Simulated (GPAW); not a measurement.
Computed results, one entry a study.

```xyz
16
Lattice="0.000 5.763 5.763 5.763 0.000 5.763 5.763 5.763 0.000" Properties=species:S:1:pos:R:3 pbc="T T T" subject="zinc-blende (ZnSe)₁₋ₓ(CdSe)ₓ at x = 0.25: the Se K absorption edge" method="X-ray absorption from dipole matrix elements to empty bands, plane-wave PAW LDA (and 2 further levels or steps)" program="GPAW 26.7.0" settings_of_one_run="absorber element Se, edge K, core hole XCH, cutoff 400 eV, 3×3×3 k-mesh, smearing width 0.04 eV, charge keyword -1 e, hole distance 8.151 Å, k mesh spectrum 4×4×4, empty bands 196, core width tabulated 2.33 eV" cost="6 runs, 23 min in all on 4 MPI ranks of Arm Neoverse V2, shared host (the runs of this entry)" absorber_and_edge="Se K, atom 6 of the ground-state input (counted from 1)" surroundings="3 Zn at 2.46 Å and 1 Cd at 2.60 Å (distorted tetrahedral)" highest_intensity_below_24_ev="6.6 eV above the zero, height 1.53"
Zn    5.766    0.018    5.767
Se    1.439    1.454    1.450
Zn    2.886    2.892    0.009
Se    4.326    4.336    1.446
Zn    2.873    0.004    2.877
Se    4.377    1.382    4.255
Zn    5.753    2.897    2.894
Se    7.267    4.265    4.262
Zn    5.756    8.648    2.894
Se    1.369    4.400    4.253
Zn    8.641    5.768    8.638
Se    4.251    7.269    4.258
Cd    2.861    2.882    5.743
Se    4.311    4.316    7.337
Cd    5.753    5.764    5.753
Se    7.188    7.213    7.343
```

[Logs are printed without paths, hosts, clocks, repeated set-up lines and the standing remarks that a program may print on its own settings, such as how far it seeks lower states.]

[Hosts, paths, dates, database ids (printed as entryN), source tags and the programs' standing remarks are cut or masked in the printed files.]

[Lists of maxima count a maximum above −3 eV only where it reaches 4 % of the highest in the window and stands out from its surroundings by 2 % of it (1.5 % where it reaches 55 %); shoulders and weaker maxima are passed over, and of the rest the first, up to two pre-edge ones and the few strongest are named.]
